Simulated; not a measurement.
## Simulated STM of Ir(110)-(3x1)-Mn surface alloy

Aim: Tersoff-Hamann images and vacuum spectra of Ir(110)-(3x1)-Mn surface alloy.

Method: plane-wave DFT, PBE, built-in PAW, in the first sound run; inputs show where later runs differ.

**1. The structure**

The cell holds 15 atoms: 14 Ir and 1 Mn. Cell: a = 3.840 Å, b = 8.146 Å, c = 22.731 Å, α = 90.0°, β = 90.0°, γ = 90.0°. Vacuum lies along c.

**2. Relaxing the slab**

The structure is relaxed first, because levels and dipoles at a surface follow the positions of the outer atoms.

File input.yaml:

```yaml
crystal:
  lattice:
    - [3.84, 0.0, 0.0]
    - [0.0, 8.1458701193, 0.0]
    - [0.0, 0.0, 22.7305800795]
  atoms:
    - { symbol: Ir, position: [0.0, 0.0, 0.3739455821] }
    - { symbol: Ir, position: [0.0, 0.33333333, 0.3739455821] }
    - { symbol: Ir, position: [0.0, 0.66666667, 0.3739455821] }
    - { symbol: Ir, position: [0.5, 0.16666667, 0.4336732712] }
    - { symbol: Ir, position: [0.5, 0.5, 0.4336732712] }
    - { symbol: Ir, position: [0.5, 0.83333333, 0.4336732712] }
    - { symbol: Ir, position: [0.0, 0.0, 0.4934009603] }
    - { symbol: Ir, position: [0.0, 0.33333333, 0.4934009603] }
    - { symbol: Ir, position: [0.0, 0.66666667, 0.4934009603] }
    - { symbol: Ir, position: [0.5, 0.16666667, 0.5531286494] }
    - { symbol: Ir, position: [0.5, 0.5, 0.5531286494] }
    - { symbol: Ir, position: [0.5, 0.83333333, 0.5531286494] }
    - { symbol: Ir, position: [0.0, 0.0, 0.6128563385] }
    - { symbol: Ir, position: [0.0, 0.33333333, 0.6128563385] }
    - { symbol: Mn, position: [0.0, 0.66666667, 0.6260544179], spin: 3.5 }
magnetization:
  spin_polarized: true
kpoints:
  mp_grid: { grid: [7, 4, 1] }
hamiltonian:
  xc: pbe
scf:
  occupations: { method: fermi_dirac, width: 0.1 }
  convergence: { dr2_threshold: 1.0e-08 }
efield:
  axis: 3
  dipole_correction: true
  ramp_position: 0.97
  ramp_width: 0.06
relax:
  f_tol: 0.015
  max_steps: 90
  constraints: [{ sites: [0, 1, 2, 3, 4, 5] }]
output:
  write_potential: true
  write_density: true
  volumetric_format: npy
```

Command:

```console
> dft run input.yaml --threads 4 --pin off --max-ram 12288MiB --backend cpu --events-out ev --progress --plain --runs-dir out
```

Numbers of over 12 decimals in the logs are rounded to 6 here.

Log:

```text
Engine: dft, x86_64-unknown-linux-gnu
Pseudopotentials: kind: paw
Pseudopotential: Ir, paw, valence charge 17, recommended cutoff 420 eV (normal), Ir.paw
Pseudopotential: Mn, paw, valence charge 15, recommended cutoff 420 eV (normal), Mn.paw
Functional definition: PBE
  parameter kappa = 0.804
  parameter beta = 0.066725
  exchange = pbe_x(kappa = kappa, mu = beta*pi^2/3)
  correlation = pbe_c(beta = beta)
Crystal: 15 atoms, lattice volume = 711.016 Å³
Basis set: ecut = 420 eV, 13933 PW (Γ), exchange–correlation on 54×120×320 points (8 copies of the dense FFT grid, shifted against one another)
Bands: 154, of which v1, the nominal top of the filled ones, is band 127 counted from 1 (126 counted from 0)
Symmetry: 4 space group operations
k-points: 12 of 28
Non-local potential: Ir, projectors of the file, l = 0: 3, l = 1: 2, l = 2: 2, l = 3: 1
Non-local potential: Mn, projectors of the file, l = 0: 3, l = 1: 2, l = 2: 3, l = 3: 1
PAW form: soft (Blöchl's): semilocal exchange-correlation on the pseudo side does not see the compensation charge
PAW one-centre angular grid: Ir, 590 points (default); XC on 64 Gauss nodes
PAW one-centre angular grid: Mn, 590 points (default); XC on 64 Gauss nodes
Initial density: superposition of atomic densities (neutral atoms: chi_scale 0, normalization atom)
Starting moments: Σ|m| = 3.5 μB on 1 of 15 sites
Initial wavefunctions: pseudopotential atomic-orbital guess
Functional: x = pbe(κ = 0.804, μ = 0.219515), c = pbe(β = 0.066725)
SCF iter   1: F=—  HF=-170984.449314 eV  |F-HF|=—  |Δ(HF+E_count)|=         —  Δρ=1.64e-2 (↑1.54e-2 ↓1.64e-2)  dr2=1.35e1  dr2_m=4.20e-1  M=3.738 μB ∫|m|=4.361 μB  β_m=1.00  ethr=3.10e-3  p=-0.000 e·Å  D=-1.16e-7 V/Å  ΔV_dip=0.00 eV  dr2_dipole=8.24e-2  V_vac-E_F(+/−)=6.57/6.57 eV  ⟨swp⟩=8.0  Hψ=16203  notcnv=0  defer=34
Mixer restart at iter 1: flushing history
efield: sawtooth ramp at fractional position 0.9700 (set: `efield.ramp_position`, or a place that a band, a saddle search or an elastic batch's reference lends), width 0.0600; the density the first Hamiltonian is built on has a dipole p = -0.000 e·Å; the dipole correction subtracts the counter field D = -1.16e-7 V/Å, which shifts the + side's vacuum level by +0.00 eV against the − side's; the planar-averaged density in the ramp window peaks in size at 1.4e-6 e/Å³
preconditioner: auto → LDOS  [metal: Δε(μ)=0.008 eV  Ē_g=5.860 eV  σ=0.100 eV  W_gap=0.02  n_scr=150 (ndim 8)  ℏωp=16.1 eV  f_vac=0.607  D(μ)=21.35/eV (n_scr^D=168)]
spin=Collinear: LDOS preconditioning applied to the charge; magnetization (m = ρ↑ − ρ↓) channel mixes plain (no charge-response kernel on spin).
SCF iter   2: F=—  HF=-170982.450453 eV  |F-HF|=—  |Δ(HF+E_count)|=    2.00e0  Δρ=8.26e-3 (↑7.77e-3 ↓8.26e-3)  dr2=4.05e0  dr2_m=1.04e-2  M=3.717 μB ∫|m|=4.657 μB  β_m=0.41  ethr=3.10e-3  p=0.050 e·Å  D=1.28e-2 V/Å  ΔV_dip=-0.29 eV  dr2_dipole=1.08e-1  V_vac-E_F(+/−)=5.71/6.00 eV  ⟨swp⟩=2.3  Hψ=5912  notcnv=0  defer=86
density mixer auto → msr1: a metal under ldos (density of states about μ 2.30 of a free-electron gas's, 150 screened modes)
SCF iter   3: F=—  HF=-170982.039020 eV  |F-HF|=—  |Δ(HF+E_count)|=   4.11e-1  Δρ=4.06e-3 (↑4.06e-3 ↓3.61e-3)  dr2=4.31e-1  dr2_m=3.37e-2  M=3.747 μB ∫|m|=4.973 μB  β_m=0.62  ethr=1.60e-3  p=0.097 e·Å  D=2.47e-2 V/Å  ΔV_dip=-0.56 eV  dr2_dipole=5.40e-2  V_vac-E_F(+/−)=4.84/5.41 eV  ⟨swp⟩=2.5  Hψ=5526  notcnv=0  defer=86
SCF iter   4: F=—  HF=-170982.197912 eV  |F-HF|=—  |Δ(HF+E_count)|=   1.59e-1  Δρ=1.01e-3 (↑9.23e-4 ↓1.01e-3)  dr2=3.56e-2  dr2_m=3.23e-3  M=3.780 μB ∫|m|=5.111 μB  β_m=0.65  ethr=1.70e-4  p=0.100 e·Å  D=2.54e-2 V/Å  ΔV_dip=-0.58 eV  dr2_dipole=2.99e-3  V_vac-E_F(+/−)=4.60/5.18 eV  ⟨swp⟩=2.7  Hψ=7146  notcnv=0  defer=82
SCF iter   5: F=—  HF=-170982.205878 eV  |F-HF|=—  |Δ(HF+E_count)|=         —  Δρ=7.13e-4 (↑7.13e-4 ↓6.12e-4)  dr2=3.93e-3  dr2_m=2.25e-3  M=3.787 μB ∫|m|=5.184 μB  β_m=0.65  ethr=1.41e-5  p=0.099 e·Å  D=2.52e-2 V/Å  ΔV_dip=-0.57 eV  dr2_dipole=9.30e-5  V_vac-E_F(+/−)=4.51/5.08 eV  ⟨swp⟩=2.0  Hψ=5575  notcnv=0  defer=84
SCF iter   6: F=—  HF=-170982.206121 eV  |F-HF|=—  |Δ(HF+E_count)|=   2.43e-4  Δρ=2.25e-4 (↑2.20e-4 ↓2.25e-4)  dr2=1.05e-3  dr2_m=1.63e-4  M=3.765 μB ∫|m|=5.206 μB  β_m=0.72  ethr=1.55e-6  p=0.097 e·Å  D=2.46e-2 V/Å  ΔV_dip=-0.56 eV  dr2_dipole=7.48e-7  V_vac-E_F(+/−)=4.50/5.06 eV  ⟨swp⟩=2.0  Hψ=6325  notcnv=0  defer=84
SCF iter   7: F=—  HF=-170982.206349 eV  |F-HF|=—  |Δ(HF+E_count)|=   2.28e-4  Δρ=1.31e-4 (↑1.31e-4 ↓1.13e-4)  dr2=1.83e-4  dr2_m=7.52e-5  M=3.747 μB ∫|m|=5.222 μB  β_m=0.71  ethr=4.15e-7  p=0.094 e·Å  D=2.39e-2 V/Å  ΔV_dip=-0.54 eV  dr2_dipole=3.00e-6  V_vac-E_F(+/−)=4.51/5.05 eV  ⟨swp⟩=2.1  Hψ=5526  notcnv=0  defer=75
SCF iter   8: F=—  HF=-170982.206383 eV  |F-HF|=—  |Δ(HF+E_count)|=   3.40e-5  Δρ=7.57e-5 (↑7.57e-5 ↓6.69e-5)  dr2=2.53e-5  dr2_m=2.94e-5  M=3.728 μB ∫|m|=5.237 μB  β_m=0.86  ethr=7.22e-8  p=0.092 e·Å  D=2.35e-2 V/Å  ΔV_dip=-0.53 eV  dr2_dipole=2.82e-7  V_vac-E_F(+/−)=4.51/5.04 eV  ⟨swp⟩=2.3  Hψ=6672  notcnv=0  defer=75
SCF iter   9: F=—  HF=-170982.206432 eV  |F-HF|=—  |Δ(HF+E_count)|=   4.90e-5  Δρ=4.97e-5 (↑4.93e-5 ↓4.97e-5)  dr2=1.49e-5  dr2_m=1.38e-5  M=3.703 μB ∫|m|=5.258 μB  β_m=0.93  ethr=9.99e-9  p=0.091 e·Å  D=2.33e-2 V/Å  ΔV_dip=-0.53 eV  dr2_dipole=1.47e-7  V_vac-E_F(+/−)=4.51/5.04 eV  ⟨swp⟩=3.0  Hψ=8153  notcnv=0  defer=75
SCF iter  10: F=—  HF=-170982.206454 eV  |F-HF|=—  |Δ(HF+E_count)|=   2.24e-5  Δρ=3.93e-5 (↑3.93e-5 ↓3.22e-5)  dr2=1.12e-5  dr2_m=7.10e-6  M=3.685 μB ∫|m|=5.272 μB  β_m=0.96  ethr=5.91e-9  p=0.091 e·Å  D=2.33e-2 V/Å  ΔV_dip=-0.53 eV  dr2_dipole=5.61e-8  V_vac-E_F(+/−)=4.51/5.04 eV  ⟨swp⟩=2.7  Hψ=6891  notcnv=0  defer=75
SCF iter  11: F=—  HF=-170982.206471 eV  |F-HF|=—  |Δ(HF+E_count)|=   1.74e-5  Δρ=2.46e-5 (↑2.46e-5 ↓2.01e-5)  dr2=9.57e-6  dr2_m=2.18e-6  M=3.665 μB ∫|m|=5.289 μB  β_m=0.91  ethr=4.41e-9  p=0.091 e·Å  D=2.32e-2 V/Å  ΔV_dip=-0.53 eV  dr2_dipole=3.43e-7  V_vac-E_F(+/−)=4.51/5.04 eV  ⟨swp⟩=3.0  Hψ=8037  notcnv=0  defer=75
SCF iter  12: F=—  HF=-170982.206477 eV  |F-HF|=—  |Δ(HF+E_count)|=   5.69e-6  Δρ=1.52e-5 (↑1.52e-5 ↓1.13e-5)  dr2=2.38e-6  dr2_m=8.09e-7  M=3.651 μB ∫|m|=5.301 μB  β_m=0.87  ethr=3.78e-9  p=0.091 e·Å  D=2.33e-2 V/Å  ΔV_dip=-0.53 eV  dr2_dipole=2.12e-8  V_vac-E_F(+/−)=4.51/5.04 eV  ⟨swp⟩=2.7  Hψ=6978  notcnv=0  defer=75
[...]
density mixer auto → msr1: a metal under ldos (density of states about μ 2.27 of a free-electron gas's, 150 screened modes)
SCF iter   3: F=—  HF=-170982.913977 eV  |F-HF|=—  |Δ(HF+E_count)|=   9.16e-6  Δρ=2.43e-5 (↑2.06e-5 ↓2.43e-5)  dr2=1.28e-5  dr2_m=2.38e-6  M=2.130 μB ∫|m|=5.173 μB  β_m=0.58  ethr=5.54e-8  p=0.045 e·Å  D=1.14e-2 V/Å  ΔV_dip=-0.26 eV  dr2_dipole=2.66e-6  V_vac-E_F(+/−)=4.61/4.87 eV  ⟨swp⟩=2.0  Hψ=5201  notcnv=0  defer=80
SCF iter   4: F=—  HF=-170982.913981 eV  |F-HF|=—  |Δ(HF+E_count)|=   4.03e-6  Δρ=1.13e-5 (↑1.13e-5 ↓8.43e-6)  dr2=1.11e-6  dr2_m=5.17e-7  M=2.130 μB ∫|m|=5.173 μB  β_m=0.55  ethr=5.06e-9  p=0.045 e·Å  D=1.14e-2 V/Å  ΔV_dip=-0.26 eV  dr2_dipole=7.92e-8  V_vac-E_F(+/−)=4.61/4.87 eV  ⟨swp⟩=1.7  Hψ=4657  notcnv=0  defer=80
SCF iter   5: F=—  HF=-170982.913982 eV  |F-HF|=—  |Δ(HF+E_count)|=   8.26e-7  Δρ=2.58e-6 (↑2.58e-6 ↓1.97e-6)  dr2=1.83e-7  dr2_m=9.74e-9  M=2.130 μB ∫|m|=5.173 μB  β_m=0.69  ethr=4.40e-10  p=0.045 e·Å  D=1.14e-2 V/Å  ΔV_dip=-0.26 eV  dr2_dipole=2.01e-8  V_vac-E_F(+/−)=4.61/4.87 eV  ⟨swp⟩=2.1  Hψ=6543  notcnv=0  defer=80
SCF iter   6: F=—  HF=-170982.913982 eV  |F-HF|=—  |Δ(HF+E_count)|=   2.19e-7  Δρ=8.98e-7 (↑7.01e-7 ↓8.98e-7)  dr2=2.46e-8  dr2_m=9.13e-10  M=2.130 μB ∫|m|=5.173 μB  β_m=0.65  ethr=7.22e-11  p=0.045 e·Å  D=1.14e-2 V/Å  ΔV_dip=-0.26 eV  dr2_dipole=4.44e-11  V_vac-E_F(+/−)=4.61/4.87 eV  ⟨swp⟩=2.0  Hψ=5498  notcnv=0  defer=80
SCF iter   7: F=-170982.913982 eV  HF=-170982.913982 eV  |F-HF|=1.23e-8  |Δ(HF+E_count)|=   4.97e-8  Δρ=4.22e-7 (↑3.34e-7 ↓4.22e-7)  dr2=4.92e-9  dr2_m=3.19e-10  M=2.130 μB ∫|m|=5.173 μB  ethr=3.95e-12  p=0.045 e·Å  D=1.14e-2 V/Å  ΔV_dip=-0.26 eV  dr2_dipole=2.19e-11  V_vac-E_F(+/−)=4.61/4.87 eV  ⟨swp⟩=7.0  Hψ=24742  notcnv=0
SCF 6 converged in 7 iterations: F = -170982.913982 eV  dr2 = 4.92e-9
relax step   6: F+E_penalty+E_count = -170982.91398231 eV  Δ(F+E_penalty+E_count) = -3.629e-5 eV  max|allowed force component| = 1.821e-3 eV/Å  Δτ_max = 0.0018 Å  (7 SCF iters, accepted)
NSCF: frozen V_eff on 12 k-points
the band table was solved once a step of the walk had ended and its energy, with any forces and stress, was formed, with the checks that follow a solve (16854 applications of the Hamiltonian). They found nothing against the state; the energy, forces and stress were not computed again (output.eigenvalues in the input reference)
solved again in the potential of the output density, not every published eigenvalue holds within its bar: in spin ↑, 3 eigenvalues moved, the lowest at band 150; the one that moved furthest (k=3, band 150), published at 9.370 eV, moved by -0.0034 eV, against a bar of 0.0032 eV; in spin ↓, 5 eigenvalues moved, the lowest at band 150; the one that moved furthest (k=2, band 153), published at 9.786 eV, moved by -0.0036  [...]
WARN: The output density's exchange-correlation potential varies sharply where the density is thin. Do not read a vacuum level from v_tot or v_xc, or from such a field of the output density. On a cell that repeats whose density bears no net charge and no dipole along the vacuum's axis use v_es (v_loc + v_h of the components); under efield.dipole_correction with no amplitude use v_es + v_field, which holds any externa [...]
SCF converged after 7 iterations
Magnetization: 2.1300 μB (127.5650 up, 125.4350 down)
Absolute magnetization: 5.1812 μB (∫|ρ↑−ρ↓|, with the PAW one-centre terms)
Spin contamination: 1.8928 ħ² per cell (⟨S²⟩ above its minimum at these occupations)
Per-site moments (μB) at R_I (Å): [(-0.011503, 1.093401), (-0.011503, 1.093401), (-0.273126, 1.111984), (0.057794, 1.107137), (-0.052947, 1.106802), (-0.052947, 1.106802), (-0.021813, 1.091683), (-0.021813, 1.091683), (-0.106386, 1.071843), (-0.107808, 1.070045), (-0.124057, 1.070288), (-0.124057, 1.070288), (-0.169841, 1.070045), (-0.169841, 1.070045), (3.263772, 1.070288)]
Free energy (F): -170982.913982 eV
Harris-Foulkes:  -170982.913982 eV  (|F-HF|=1.23e-8)
Internal energy: -170982.219853 eV  (E = F + TS)
E sigma→0 (E₀):  -170982.566917 eV
Entropy (-TS):   -0.694130 eV (-46.275 meV/atom)
Fermi energy:    4.120463 eV
Dipole field:    D = 0.011365 V/Å  (p = 0.044657 e·Å, saw-weighted, corrected)
Work function:   Φ+ = 4.6147 eV   Φ− = 4.8730 eV
Levels:          The Fermi level and band energies are counted from a zero that moves with the ramp; work functions are not
--- Per-component energies (eV) ---
  E_band       = -6592.133856
  E_kinetic    = 9001.842304
  E_local      = -367941.859296  (includes V_loc(G=0)·N_el)
  E_nonlocal   = 1272.100060
  E_hartree    = 179474.125817
  E_xc         = -3847.282513
  E_vxc        = -4321.938885  (∫ρ·V_xc dr)
  E_paw        = -130431.711724  (= ΣΔE_a)
  E_vpaw       = -3551.058955  (= ΣTr[D̂ρ^β])
  E_aug_tail   = 0.000824  (compensation charges beyond the density's cutoff)
  E_efield     = 0.000254  (sawtooth field / dipole correction)
  E_vefield    = 0.537944  (∫n·V_field dr)
  E_ewald      = 141490.564421
  E_smearing   = -0.694130  (= −TS)
  E_closure    = -0.000000  (closes the sum)
  Σ components = -170982.913982   (vs F -170982.913982, Δ=0.00e0)
--- Forces (eV/Å), atoms counted from 1 ---
  atom   1  Ir     0.00000000    -0.01520191     1.15159924
  atom   2  Ir     0.00000000     0.01520191     1.15159924
  atom   3  Ir     0.00000000     0.00000000     1.02878815
  atom   4  Ir     0.00000000     0.00000000    -0.99506126
  atom   5  Ir     0.00000000     0.22748474    -1.17016683
  atom   6  Ir     0.00000000    -0.22748474    -1.17016683
  atom   7  Ir     0.00000000     0.00120211     0.00141166
  atom   8  Ir     0.00000000    -0.00120211     0.00141166
  atom   9  Ir     0.00000000     0.00000000    -0.00086478
  atom  10  Ir     0.00000000     0.00000000    -0.00042618
  atom  11  Ir     0.00000000     0.00045607     0.00158789
  atom  12  Ir     0.00000000    -0.00045607     0.00158789
  atom  13  Ir     0.00000000    -0.00006190     0.00022363
  atom  14  Ir     0.00000000     0.00006190     0.00022363
  atom  15  Mn     0.00000000     0.00000000    -0.00182122
  max |Σ_I F_I| component: 7.41e-5 eV/Å
--- Band table (eV; the first three rows and the last of 24) ---
  k-point 0 ↑: bands = [... 123 lower, 3.8537, 3.9027, 4.0387, 4.2180, 4.2378, 4.2672, 4.2691, 4.4775, ... 23 higher]
  k-point 1 ↑: bands = [... 123 lower, 3.8250, 3.9856, 4.0228, 4.0967, 4.1782, 4.2695, 4.2950, 4.3686, ... 23 higher]
  k-point 2 ↑: bands = [... 123 lower, 3.7460, 3.8087, 3.9010, 4.1114, 4.2278, 4.2385, 4.2577, 4.2920, ... 23 higher]
  k-point 11 ↓: bands = [... 123 lower, 3.7870, 4.0048, 4.0704, 4.1549, 4.2320, 4.4352, 4.6508, 4.6639, ... 23 higher]
--- Relaxed structure (6 steps of the walk, 6 accepted, 0 SCFs on fresh bases) ---
  F+E_penalty+E_count = -170982.91398231 eV   max|allowed force component| = 1.821e-3 eV/Å
  atoms:
    - { symbol: Ir, position: [0.0, 1.6666666713405221e-9, 0.3739455821] }
    - { symbol: Ir, position: [0.0, 0.333333, 0.3739455821] }
    - { symbol: Ir, position: [0.0, 0.666667, 0.3739455821] }
    - { symbol: Ir, position: [0.5, 0.166667, 0.4336732712] }
    - { symbol: Ir, position: [0.5, 0.500000, 0.4336732712] }
    - { symbol: Ir, position: [0.5, 0.833333, 0.4336732712] }
    - { symbol: Ir, position: [0, -9.852961609354545e-5, 0.490558] }
    - { symbol: Ir, position: [0, 0.333432, 0.490558] }
    - { symbol: Ir, position: [0.0, 0.666667, 0.492540] }
    - { symbol: Ir, position: [0.5, 0.166667, 0.558161] }
    - { symbol: Ir, position: [0.5, 0.502905, 0.557348] }
    - { symbol: Ir, position: [0.5, 0.830428, 0.557348] }
    - { symbol: Ir, position: [0, 0.00146224, 0.606986] }
    - { symbol: Ir, position: [0, 0.331871, 0.606986] }
    - { symbol: Mn, position: [0.0, 0.666667, 0.606853] }
```

The job ended after 9.1 min (4 threads of Intel Xeon Platinum 8375C at 2.90GHz (Ice Lake), shared host; peak memory 3.3 GiB).

Step by step:

```csv
step,energy less that of the first step (eV),largest force component (eV/Å)
1,0.0000,1.4821
2,-0.5050,0.9602
3,-0.6865,0.3664
4,-0.7065,0.0847
5,-0.7075,0.0172
6,-0.7075,0.0018
```

Forces are held to the 4 operations that the run works with; a distortion that breaks them can't arise in this run.

The atoms that moved most (Å):

```csv
atom,dx,dy,dz,length
Mn15,0.000,0.000,-0.436,0.436
Ir13,0.000,0.012,-0.133,0.134
Ir14,0.000,-0.012,-0.133,0.134
Ir10,0.000,0.000,0.114,0.114
Ir11,0.000,0.024,0.096,0.099
Ir12,0.000,-0.024,0.096,0.099
Ir8,0.000,0.001,-0.065,0.065
Ir7,0.000,-0.001,-0.065,0.065
```

The relaxed structure:

```cif
data_structure
_symmetry_space_group_name_H-M 'P 1'
_symmetry_Int_Tables_number 1
_cell_length_a 3.8400
_cell_length_b 8.1459
_cell_length_c 22.7306
_cell_angle_alpha 90.000
_cell_angle_beta 90.000
_cell_angle_gamma 90.000
_cell_volume 711.02
loop_
_atom_site_label
_atom_site_type_symbol
_atom_site_fract_x
_atom_site_fract_y
_atom_site_fract_z
_atom_site_occupancy
Ir1 Ir 0.00000 0.00000 0.37395 1
Ir2 Ir 0.00000 0.33333 0.37395 1
Ir3 Ir 0.00000 0.66667 0.37395 1
Ir4 Ir 0.50000 0.16667 0.43367 1
Ir5 Ir 0.50000 0.50000 0.43367 1
Ir6 Ir 0.50000 0.83333 0.43367 1
Ir7 Ir 0.00000 0.99990 0.49056 1
Ir8 Ir 0.00000 0.33343 0.49056 1
Ir9 Ir 0.00000 0.66667 0.49254 1
Ir10 Ir 0.50000 0.16667 0.55816 1
Ir11 Ir 0.50000 0.50291 0.55735 1
Ir12 Ir 0.50000 0.83043 0.55735 1
Ir13 Ir 0.00000 0.00146 0.60699 1
Ir14 Ir 0.00000 0.33187 0.60699 1
Mn15 Mn 0.00000 0.66667 0.60685 1
```

This step gave:

```
energy at zero smearing        : -170982.5669 eV
total moment                   : 2.130 μB
work function, upper face      : 4.615 eV
work function, lower face      : 4.873 eV
dipole along the normal        : 0.04466 e·Å
step between the vacuum levels : -0.2583 eV
```

Site moment by atom:

```csv
atom,site moment (μB)
Ir1,-0.01
Ir2,-0.01
Ir3,-0.27
Ir4,0.06
Ir5,-0.05
Ir6,-0.05
Ir7,-0.02
Ir8,-0.02
Ir9,-0.11
Ir10,-0.11
Ir11,-0.12
Ir12,-0.12
Ir13,-0.17
Ir14,-0.17
Mn15,3.26
```

The relaxation took 6 steps and lowered the energy by 0.71 eV; the largest force on the free atoms ends at 0.0018 eV/Å.

The work function of the upper face is 4.61 eV.

(Part 1 of 3 ends here.)

[Logs are printed without paths, hosts, clocks, repeated set-up lines and the standing remarks that a program may print on its own settings, such as how far it seeks lower states.]

[Hosts, paths, dates, database ids (printed as entryN), source tags and the programs' standing remarks are cut or masked in the printed files.]
